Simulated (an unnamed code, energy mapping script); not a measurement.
# MnH2O2 monolayer: energy mapping under PBE+U (4 eV), part 2 of 3

How strongly do the moments of MnH2O2 monolayer couple under PBE+U (4 eV)? The plan is to run several orders and fit a Heisenberg model.

PBE with U = 4 eV on Mn d, ortho-atomic projectors; plane waves, U on orthogonalised atomic orbitals unless named otherwise, collinear spin, no spin–orbit coupling.

So far. Step 4 (Parallel start in cell A (10 atoms)): The run ends ferromagnetic.

### Step 5. Compensated +− start in cell A (10 atoms)

This order reverses 4 of the 6 neighbours at 3.25 Å, 4 of the 6 neighbours at 5.63 Å and 0 of the 6 neighbours at 6.50 Å, counted for an average magnetic atom.

The input, input.yaml:

```yaml
crystal:
  lattice:
    - [3.250000253, 0.0, 0.0]
    - [-3.250000252, 5.629165562, 0.0]
    - [0.0, 0.0, 18.99616]
  atoms:
    - { symbol: Mn, position: [0.0, 0.0, 0.5], spin: 4.5 }
    - { symbol: Mn, position: [0.0, 0.5, 0.5], spin: -4.5 }
    - { symbol: O, position: [0.666666667, 0.166666666, 0.553299] }
    - { symbol: O, position: [0.666666667, 0.666666667, 0.553299] }
    - { symbol: O, position: [0.333333333, 0.333333334, 0.446701] }
    - { symbol: O, position: [0.333333333, 0.833333333, 0.446701] }
    - { symbol: H, position: [0.333333333, 0.333333334, 0.394817] }
    - { symbol: H, position: [0.333333333, 0.833333333, 0.394817] }
    - { symbol: H, position: [0.666666667, 0.166666666, 0.605183] }
    - { symbol: H, position: [0.666666667, 0.666666667, 0.605183] }
magnetization:
  spin_polarized: true
kpoints:
  mp_grid: { grid: [10, 5, 1] }
hamiltonian:
  xc: pbe
  hubbard:
    sites:
      - { species: Mn, l: d, u_eff: 4.0 }
      - { site: 0, l: d, u_eff: 4.0, starting_ns: [{ spin: up, occupation_matrix: mn1_major }, { spin: down, occupation_matrix: mn1_minor }] }
      - { site: 1, l: d, u_eff: 4.0, starting_ns: [{ spin: up, occupation_matrix: mn1_minor }, { spin: down, occupation_matrix: mn1_major }] }
    projectors: ortho-atomic
    occupation_matrices:
      mn1_major:
        matrix:
          - [0.996, 0.0, 0.0, 0.0, 0.0]
          - [0.0, 0.996, 0.0, 0.0, 0.004]
          - [0.0, 0.0, 0.996, 0.004, 0.0]
          - [0.0, 0.0, 0.004, 0.993, 0.0]
          - [0.0, 0.004, 0.0, 0.0, 0.993]
      mn1_minor:
        matrix:
          - [0.014, 0.0, 0.0, 0.0, 0.0]
          - [0.0, 0.074, 0.0, 0.0, -0.038]
          - [0.0, 0.0, 0.074, -0.038, 0.0]
          - [0.0, 0.0, -0.038, 0.058, 0.0]
          - [0.0, -0.038, 0.0, 0.0, 0.058]
scf:
  occupations: { method: fermi_dirac, width: 0.05 }
output:
  eigenvalues: true
  write_density: true
  write_potential: true
  elf: true
  volumetric_format: npy
```

Command:

```sh
$ dft run input.yaml --threads 4 --pin off --max-ram 8192MiB --backend cpu --events-out ev --progress --plain --runs-dir out
```

Numbers of over 12 decimals in the logs are rounded to 6 here.

The program printed:

```text
[...]
Crystal: 10 atoms, lattice volume = 347.531 Å³
Basis set: ecut = 420 eV, 6843 PW (Γ)
Bands: 44, of which v1, the nominal top of the filled ones, is band 29 counted from 1 (28 counted from 0)
Symmetry: 4 space group operations
[...]
k-points: 18 of 50
[...]
Starting moments: Σ|m| = 9 μB on 2 of 10 sites
Starting magnetic order: antiferromagnet; a translation exchanges its spin sublattices: spin-degenerate at every k-point
[...]
the translation (0, 0.5, 0) carries every atom to within crystal.symmetry.tolerance of an atom of its element with the starting moment reversed, but both spin channels are solved: the dense FFT box has an odd point count along it
SCF iter   1: F=—  HF=-10136.801115 eV  |F-HF|=—  |Δ(HF+E_count)|=         —  Δρ=4.27e-2 (↑4.27e-2 ↓4.27e-2)  dr2=2.45e1  dr2_m=8.14e-1  M=0.000 μB ∫|m|=9.740 μB  β_m=1.00  ethr=3.10e-3  ⟨swp⟩=7.5  Hψ=7598  notcnv=0  defer=15
[...]
SCF iter  12: F=-10130.230282 eV  HF=-10130.230282 eV  |F-HF|=1.67e-9  |Δ(HF+E_count)|=   1.32e-9  Δρ=1.04e-6 (↑1.02e-6 ↓1.04e-6)  dr2=3.27e-9  dr2_m=2.18e-9  M=-0.000 μB ∫|m|=9.701 μB  ethr=1.72e-10  ⟨swp⟩=4.0  Hψ=4507  notcnv=0
SCF 1 converged in 12 iterations: F = -10130.230282 eV  dr2 = 3.27e-9
[...]
SCF converged after 12 iterations
Magnetization: -0.0000 μB (29.0000 up, 29.0000 down)
Absolute magnetization: 9.7021 μB (∫|ρ↑−ρ↓|, with the PAW one-centre terms)
[...]
Per-site moments (μB) at R_I (Å): [(4.189763, 0.879500), (-4.189763, 0.879500), (0.00983321, 0.406559), (-0.00983202, 0.406559), (-0.00983202, 0.406559), (0.00983321, 0.406559), (-0.00146206, 0.406559), (0.00146206, 0.406559), (0.00146206, 0.406559), (-0.00146206, 0.406559)]
Free energy (F): -10130.230282 eV
[...]
Internal energy: -10130.230278 eV  (E = F + TS)
E sigma→0 (E₀):  -10130.230280 eV
Entropy (-TS):   -0.000004 eV (-0.000 meV/atom)
Fermi energy:    0.451556 eV
[...]
--- Specified on-site occupations, and those of the state reported ---
  electrons in the specified blocks: 10.5040 specified, 10.5077 found
[...]
--- Band table (eV; the first three rows and the last of 36) ---
  k-point 0 ↑: bands = [... 25 lower, -2.6220, -2.6137, -0.5624, -0.1189, 0.9181, 1.4049, 2.4609, 3.3154, ... 11 higher]
  k-point 1 ↑: bands = [... 25 lower, -2.6033, -2.4414, -0.7085, -0.1048, 1.1769, 1.5801, 2.6637, 3.4899, ... 11 higher]
  k-point 2 ↑: bands = [... 25 lower, -2.5801, -2.3493, -0.9537, -0.0817, 1.8256, 2.0714, 2.7359, 2.8925, ... 11 higher]
  k-point 17 ↓: bands = [... 25 lower, -2.9712, -2.5148, -0.9610, -0.6562, 4.1847, 4.2372, 4.5066, 4.5101, ... 11 higher]
Occupation matrices written to <dir>
```

Wall time 14 s (4 threads of Arm Neoverse V1, shared host); peak memory 1.2 GiB.

Spin moment in the sphere by atom:

| atom | spin moment in the sphere (μB) |
| --- | --- |
| Mn1 | 4.19 |
| Mn2 | -4.19 |
| O3 | 0.01 |
| O4 | -0.01 |
| O5 | -0.01 |
| O6 | 0.01 |
| H7 | 0.00 |
| H8 | 0.00 |
| H9 | 0.00 |
| H10 | 0.00 |

The run ends antiferromagnetic, 8.87 meV a magnetic atom below the parallel order of its cell.

Spin density in the cb plane at fractional x = 0.333, with atoms of O and H within 0.2 Å of it.

Ten even steps from '0' (-0.18 e/Å³) to '9' (0.19 e/Å³), each cell a mean:
```
44444444444444444444456544444444444444444444
44444444444444444446545544444444444444444444
44444444444444444445544444444444444444444444
44444444444444444444544444444444444444444444
44444444444444444444432344444444444444444444
44444444444444444444300244444444444444444444
44444444444444444444300244444444444444444444
44444444444444444444432344444444444444444444
44444444444444444444444444444444444444444444
44444444444444444443344444444444444444444444
44444444444444444445445444444444444444444444
44444444444444444444455554444444444444444444
44444444444444444444578654444444444444444444
44444444444444444445699654444444444444444444
44444444444444444445578654444444444444444444
```
Columns run along c (19.0 Å), rows up along b (6.5 Å). Atoms in or near the plane, at fractional coordinates: O at (0.45, 0.33), O at (0.45, 0.83), H at (0.39, 0.33), H at (0.39, 0.83).

ELF in the cb plane at fractional x = 0.333, with atoms of O and H within 0.2 Å of it. It is the smooth field of the valence electrons, not physical close to the nuclei.

Ten even steps from '0' (0.00) to '9' (0.97), each cell a mean:
```
00000000000000014557730111000000000000000000
00000000000000158986761000000000000000000000
00000000000000169984672000000000000000000000
00000000000000037777851010000000000000000000
00000000000000001245410132100000000000000000
00000000000000000001111254321000000000000000
00000000000000000001111254321000000000000000
00000000000000001235410133100000000000000000
00000000000000036777851000000000000000000000
00000000000000169984672000000000000000000000
00000000000000158986761000000000000000000000
00000000000000014557730121000000000000000000
00000000000000000123211144210000000000000000
00000000000000000000011255321000000000000000
00000000000000000012111144210000000000000000
```
Columns run along c (19.0 Å), rows up along b (6.5 Å). Atoms in or near the plane, at fractional coordinates: O at (0.45, 0.33), O at (0.45, 0.83), H at (0.39, 0.33), H at (0.39, 0.83).

### Step 6. The same order with other settings

The input is changed once more, to see how this run answers a poor choice.

Changes to input.yaml since step 5:

```diff
@@ -45,7 +45,5 @@
   occupations: { method: fermi_dirac, width: 0.05 }
+  max_iter: 100
 output:
   eigenvalues: true
-  write_density: true
-  write_potential: true
-  elf: true
-  volumetric_format: npy
+ENCUT: 0.3
```

The program printed:

```text
Error: YAML parse error: error: line 49 column 1: unknown field `ENCUT`, expected one of crystal, accuracy, basis, kpoints, hamiltonian, magnetization, projection, total_charge, correlation, batch, efield, external_charges, scf, relax, neb, saddle, md, ramp, phonons, dielectric, real_time, elastic, magnetic_configurations, gw, evaluate, workflow, output, checkpoint, execution
  --> <input>:49:1
   |
47 | output:
48 |   eigenvalues: true
49 | ENCUT: 0.3
   | ^ unknown field `ENCUT`, expected one of crystal, accuracy, basis, kpoints, hamiltonian, magnetization, projection, total_charge, correlation, batch, efield, external_charges, scf, relax, neb, saddle, md, ramp, phonons, dielectric, real_time, elastic, magnetic_configurations, gw, evaluate, workflow, output, checkpoint, execution
```

Run time: 0.02 s. Hardware: 4 threads; peak memory 0.024 GiB.

The program refused the input before any cycle.

The program's message: “Error: YAML parse error: error: line 49 column 1: unknown field `ENCUT`, expected one of crystal, accuracy, basis, kpoints, hamiltonian, magnetization, projection, total_charge, correlation, batch, ef …”

The change that led to it: ENCUT = 0.3.

### Step 7. Order 3: parallel, cell B of 15 atoms

A new cell needs its own zero of energy.

The input, input.yaml:

```yaml
crystal:
  lattice:
    - [3.250000253, 0.0, 0.0]
    - [-4.875000378, 8.443748343, 0.0]
    - [0.0, 0.0, 18.99616]
  atoms:
    - { symbol: Mn, position: [0.0, 0.0, 0.5], spin: 4.5 }
    - { symbol: Mn, position: [0.0, 0.333333333, 0.5], spin: 4.5 }
    - { symbol: Mn, position: [0.0, 0.666666667, 0.5], spin: 4.5 }
    - { symbol: O, position: [0.666666667, 0.111111111, 0.553299] }
    - { symbol: O, position: [0.666666667, 0.444444444, 0.553299] }
    - { symbol: O, position: [0.666666667, 0.777777778, 0.553299] }
    - { symbol: O, position: [0.333333333, 0.222222222, 0.446701] }
    - { symbol: O, position: [0.333333333, 0.555555556, 0.446701] }
    - { symbol: O, position: [0.333333333, 0.888888889, 0.446701] }
    - { symbol: H, position: [0.333333333, 0.222222222, 0.394817] }
    - { symbol: H, position: [0.333333333, 0.555555556, 0.394817] }
    - { symbol: H, position: [0.333333333, 0.888888889, 0.394817] }
    - { symbol: H, position: [0.666666667, 0.111111111, 0.605183] }
    - { symbol: H, position: [0.666666667, 0.444444444, 0.605183] }
    - { symbol: H, position: [0.666666667, 0.777777778, 0.605183] }
magnetization:
  spin_polarized: true
kpoints:
  mp_grid: { grid: [9, 3, 1] }
hamiltonian:
  xc: pbe
  hubbard:
    sites:
      - { species: Mn, l: d, u_eff: 4.0 }
      - { site: 0, l: d, u_eff: 4.0, starting_ns: [{ spin: up, occupation_matrix: mn1_major }, { spin: down, occupation_matrix: mn1_minor }] }
      - { site: 1, l: d, u_eff: 4.0, starting_ns: [{ spin: up, occupation_matrix: mn1_major }, { spin: down, occupation_matrix: mn1_minor }] }
      - { site: 2, l: d, u_eff: 4.0, starting_ns: [{ spin: up, occupation_matrix: mn1_major }, { spin: down, occupation_matrix: mn1_minor }] }
    projectors: ortho-atomic
    occupation_matrices:
      mn1_major:
        matrix:
          - [0.996, 0.0, 0.0, 0.0, 0.0]
          - [0.0, 0.996, 0.0, 0.0, 0.004]
          - [0.0, 0.0, 0.996, 0.004, 0.0]
          - [0.0, 0.0, 0.004, 0.993, 0.0]
          - [0.0, 0.004, 0.0, 0.0, 0.993]
      mn1_minor:
        matrix:
          - [0.014, 0.0, 0.0, 0.0, 0.0]
          - [0.0, 0.074, 0.0, 0.0, -0.038]
          - [0.0, 0.0, 0.074, -0.038, 0.0]
          - [0.0, 0.0, -0.038, 0.058, 0.0]
          - [0.0, -0.038, 0.0, 0.0, 0.058]
scf:
  occupations: { method: fermi_dirac, width: 0.05 }
output:
  eigenvalues: true
```

The program printed:

```text
[...]
Crystal: 15 atoms, lattice volume = 521.296 Å³
Basis set: ecut = 420 eV, 10267 PW (Γ)
Bands: 66, of which v1, the nominal top of the filled ones, is band 44 counted from 1 (43 counted from 0)
Symmetry: 12 space group operations
[...]
k-points: 10 of 27
[...]
Starting moments: Σ|m| = 13.5 μB on 3 of 15 sites
[...]
k-point 1 ↑: bands = [... 40 lower, -2.7417, -2.6557, -2.6153, -2.5379, -2.4129, -1.4125, -0.9184, -0.2743, ... 18 higher]
  k-point 2 ↑: bands = [... 40 lower, -2.7281, -2.6557, -2.5694, -2.5379, -2.3728, -1.2777, -1.0576, -0.3381, ... 18 higher]
  k-point 9 ↓: bands = [... 40 lower, 4.5751, 4.7574, 4.8775, 4.8775, 4.8923, 4.8923, 5.1771, 5.1771, ... 18 higher]
Occupation matrices written to <dir>
[key lines of the parts left out:]
SCF converged after 12 iterations
Magnetization: 15.0000 μB (51.0000 up, 36.0000 down)
Free energy (F): -15195.318527 eV
Fermi energy:    0.477943 eV
```

The job ended after 19 s (4 threads; peak memory 1.5 GiB).

The run ends ferromagnetic. For each magnetic atom its energy differs from the parallel run of the first cell by 0.11 meV, an error that one common reference would have brought in.

### Step 8. Run 4 (uncompensated ++−; cell B, 15 atoms)

This order reverses 2.67 of the 6 neighbours at 3.25 Å, 4 of the 6 neighbours at 5.63 Å and 2.67 of the 6 neighbours at 6.50 Å, counted for an average magnetic atom.

Changes to input.yaml since step 7:

```diff
@@ -8,3 +8,3 @@
     - { symbol: Mn, position: [0.0, 0.333333333, 0.5], spin: 4.5 }
-    - { symbol: Mn, position: [0.0, 0.666666667, 0.5], spin: 4.5 }
+    - { symbol: Mn, position: [0.0, 0.666666667, 0.5], spin: -4.5 }
     - { symbol: O, position: [0.666666667, 0.111111111, 0.553299] }
@@ -32,3 +32,3 @@
       - { site: 1, l: d, u_eff: 4.0, starting_ns: [{ spin: up, occupation_matrix: mn1_major }, { spin: down, occupation_matrix: mn1_minor }] }
-      - { site: 2, l: d, u_eff: 4.0, starting_ns: [{ spin: up, occupation_matrix: mn1_major }, { spin: down, occupation_matrix: mn1_minor }] }
+      - { site: 2, l: d, u_eff: 4.0, starting_ns: [{ spin: up, occupation_matrix: mn1_minor }, { spin: down, occupation_matrix: mn1_major }] }
     projectors: ortho-atomic
```

The program printed:

```text
[...]
Crystal: 15 atoms, lattice volume = 521.296 Å³
Basis set: ecut = 420 eV, 10267 PW (Γ)
Bands: 66, of which v1, the nominal top of the filled ones, is band 44 counted from 1 (43 counted from 0)
Symmetry: 4 space group operations
[...]
k-points: 10 of 27
[...]
Starting moments: Σ|m| = 13.5 μB on 3 of 15 sites
[...]
k-point 1 ↑: bands = [... 40 lower, -2.5983, -2.4043, -1.1671, -0.4933, -0.1231, -0.0315, 1.1945, 1.6027, ... 18 higher]
  k-point 2 ↑: bands = [... 40 lower, -2.5341, -2.4040, -1.1470, -0.4314, -0.3150, -0.2519, 1.1934, 1.6100, ... 18 higher]
  k-point 9 ↓: bands = [... 40 lower, -0.5122, 3.7268, 3.7355, 4.3154, 4.3478, 4.7848, 4.8543, 4.8817, ... 18 higher]
Occupation matrices written to <dir>
[key lines of the parts left out:]
SCF converged after 12 iterations
Magnetization: 5.0000 μB (46.0000 up, 41.0000 down)
Free energy (F): -15195.339800 eV
Fermi energy:    0.452801 eV
```

Elapsed: 18 s, on 4 threads; peak memory 1.5 GiB; 67 s of CPU time.

The run ends ferrimagnetic, 7.10 meV a magnetic atom below the parallel order of its cell.

### Step 9. Parallel start in cell C (15 atoms)

The parallel order again, as the reference for this cell.

This run holds the same structure in another cell (a 3.250 → 5.629 Å, γ 120.0 → 30.0°).

The input, input.yaml:

```yaml
crystal:
  lattice:
    - [1.0e-09, 5.629165562, 0.0]
    - [-4.875000378, 8.443748343, 0.0]
    - [0.0, 0.0, 18.99616]
  atoms:
    - { symbol: Mn, position: [0.0, 0.0, 0.5], spin: 4.5 }
    - { symbol: Mn, position: [0.0, 0.333333333, 0.5], spin: 4.5 }
    - { symbol: Mn, position: [0.0, 0.666666667, 0.5], spin: 4.5 }
    - { symbol: O, position: [0.666666667, 0.666666666, 0.553299] }
    - { symbol: O, position: [0.666666667, 0.0, 0.553299] }
    - { symbol: O, position: [0.666666667, 0.333333333, 0.553299] }
    - { symbol: O, position: [0.333333333, 0.0, 0.446701] }
    - { symbol: O, position: [0.333333333, 0.333333334, 0.446701] }
    - { symbol: O, position: [0.333333333, 0.666666667, 0.446701] }
    - { symbol: H, position: [0.333333333, 0.0, 0.394817] }
    - { symbol: H, position: [0.333333333, 0.333333334, 0.394817] }
    - { symbol: H, position: [0.333333333, 0.666666667, 0.394817] }
    - { symbol: H, position: [0.666666667, 0.666666666, 0.605183] }
    - { symbol: H, position: [0.666666667, 0.0, 0.605183] }
    - { symbol: H, position: [0.666666667, 0.333333333, 0.605183] }
magnetization:
  spin_polarized: true
kpoints:
  mp_grid: { grid: [9, 9, 1] }
hamiltonian:
  xc: pbe
  hubbard:
    sites:
      - { species: Mn, l: d, u_eff: 4.0 }
      - { site: 0, l: d, u_eff: 4.0, starting_ns: [{ spin: up, occupation_matrix: mn1_major }, { spin: down, occupation_matrix: mn1_minor }] }
      - { site: 1, l: d, u_eff: 4.0, starting_ns: [{ spin: up, occupation_matrix: mn1_major }, { spin: down, occupation_matrix: mn1_minor }] }
      - { site: 2, l: d, u_eff: 4.0, starting_ns: [{ spin: up, occupation_matrix: mn1_major }, { spin: down, occupation_matrix: mn1_minor }] }
    projectors: ortho-atomic
    occupation_matrices:
      mn1_major:
        matrix:
          - [0.996, 0.0, 0.0, 0.0, 0.0]
          - [0.0, 0.996, 0.0, 0.0, 0.004]
          - [0.0, 0.0, 0.996, 0.004, 0.0]
          - [0.0, 0.0, 0.004, 0.993, 0.0]
          - [0.0, 0.004, 0.0, 0.0, 0.993]
      mn1_minor:
        matrix:
          - [0.014, 0.0, 0.0, 0.0, 0.0]
          - [0.0, 0.074, 0.0, 0.0, -0.038]
          - [0.0, 0.0, 0.074, -0.038, 0.0]
          - [0.0, 0.0, -0.038, 0.058, 0.0]
          - [0.0, -0.038, 0.0, 0.0, 0.058]
scf:
  occupations: { method: fermi_dirac, width: 0.05 }
output:
  eigenvalues: true
```

The program printed:

```text
[...]
Crystal: 15 atoms, lattice volume = 521.296 Å³
Basis set: ecut = 420 eV, 10251 PW (Γ)
Bands: 66, of which v1, the nominal top of the filled ones, is band 44 counted from 1 (43 counted from 0)
Symmetry: 36 space group operations
[...]
k-points: 12 of 81
[...]
Starting moments: Σ|m| = 13.5 μB on 3 of 15 sites
[...]
k-point 1 ↑: bands = [... 40 lower, -2.9322, -2.7278, -2.7082, -2.6842, -2.6356, -1.0400, -0.9849, -0.8433, ... 18 higher]
  k-point 2 ↑: bands = [... 40 lower, -2.9860, -2.6757, -2.6544, -2.5837, -2.4938, -1.1759, -0.9943, -0.7646, ... 18 higher]
  k-point 11 ↓: bands = [... 40 lower, 3.1796, 3.1796, 4.2290, 4.2290, 4.2290, 4.6411, 4.6411, 4.6411, ... 18 higher]
Occupation matrices written to <dir>
[key lines of the parts left out:]
SCF converged after 12 iterations
Magnetization: 15.0000 μB (51.0000 up, 36.0000 down)
Free energy (F): -15195.318933 eV
Fermi energy:    0.487167 eV
```

Elapsed: 23 s, on 4 threads; peak memory 1.7 GiB; 84 s of CPU time.

The run ends ferromagnetic. For each magnetic atom its energy differs from the parallel run of the first cell by -0.03 meV, an error that one common reference would have brought in.

### Step 10. Uncompensated ++− start in cell C (15 atoms)

This order reverses 4 of the 6 neighbours at 3.25 Å, 0 of the 6 neighbours at 5.63 Å and 4 of the 6 neighbours at 6.50 Å, counted for an average magnetic atom.

Changes to input.yaml since step 9:

```diff
@@ -8,3 +8,3 @@
     - { symbol: Mn, position: [0.0, 0.333333333, 0.5], spin: 4.5 }
-    - { symbol: Mn, position: [0.0, 0.666666667, 0.5], spin: 4.5 }
+    - { symbol: Mn, position: [0.0, 0.666666667, 0.5], spin: -4.5 }
     - { symbol: O, position: [0.666666667, 0.666666666, 0.553299] }
@@ -32,3 +32,3 @@
       - { site: 1, l: d, u_eff: 4.0, starting_ns: [{ spin: up, occupation_matrix: mn1_major }, { spin: down, occupation_matrix: mn1_minor }] }
-      - { site: 2, l: d, u_eff: 4.0, starting_ns: [{ spin: up, occupation_matrix: mn1_major }, { spin: down, occupation_matrix: mn1_minor }] }
+      - { site: 2, l: d, u_eff: 4.0, starting_ns: [{ spin: up, occupation_matrix: mn1_minor }, { spin: down, occupation_matrix: mn1_major }] }
     projectors: ortho-atomic
```

The program printed:

```text
[...]
Crystal: 15 atoms, lattice volume = 521.296 Å³
Basis set: ecut = 420 eV, 10251 PW (Γ)
Bands: 66, of which v1, the nominal top of the filled ones, is band 44 counted from 1 (43 counted from 0)
Symmetry: 12 space group operations
[...]
k-points: 12 of 81
[...]
Starting moments: Σ|m| = 13.5 μB on 3 of 15 sites
[...]
k-point 1 ↑: bands = [... 40 lower, -2.6055, -2.5423, -0.9191, -0.8588, -0.3767, -0.3175, 0.9878, 1.4555, ... 18 higher]
  k-point 2 ↑: bands = [... 40 lower, -2.5897, -2.4018, -0.9574, -0.7763, -0.4894, -0.3410, 1.2944, 1.6801, ... 18 higher]
  k-point 11 ↓: bands = [... 40 lower, -0.6362, 3.1036, 3.1083, 3.1083, 3.1223, 3.2477, 3.2477, 4.4291, ... 18 higher]
Occupation matrices written to <dir>
[key lines of the parts left out:]
SCF converged after 12 iterations
Magnetization: 5.0000 μB (46.0000 up, 41.0000 down)
Free energy (F): -15195.350078 eV
Fermi energy:    0.426875 eV
```

Wall time 22 s (4 threads); peak memory 1.7 GiB.

The run ends ferrimagnetic, 10.39 meV a magnetic atom below the parallel order of its cell.

(Continued in part 3 of 3.)

[Logs and program files are shortened in this print: banners, set-up blocks, solver, clock and traceback lines can be left out without a mark of their own.]

[Logs are printed without paths, hosts, clocks, repeated set-up lines and the standing remarks that a program may print on its own settings, such as how far it seeks lower states.]

[Hosts, paths, dates, database ids (printed as entryN), source tags and the programs' standing remarks are cut or masked in the printed files.]

[Where a cell is said to come from a database of computed structures, the database is the Materials Project.]
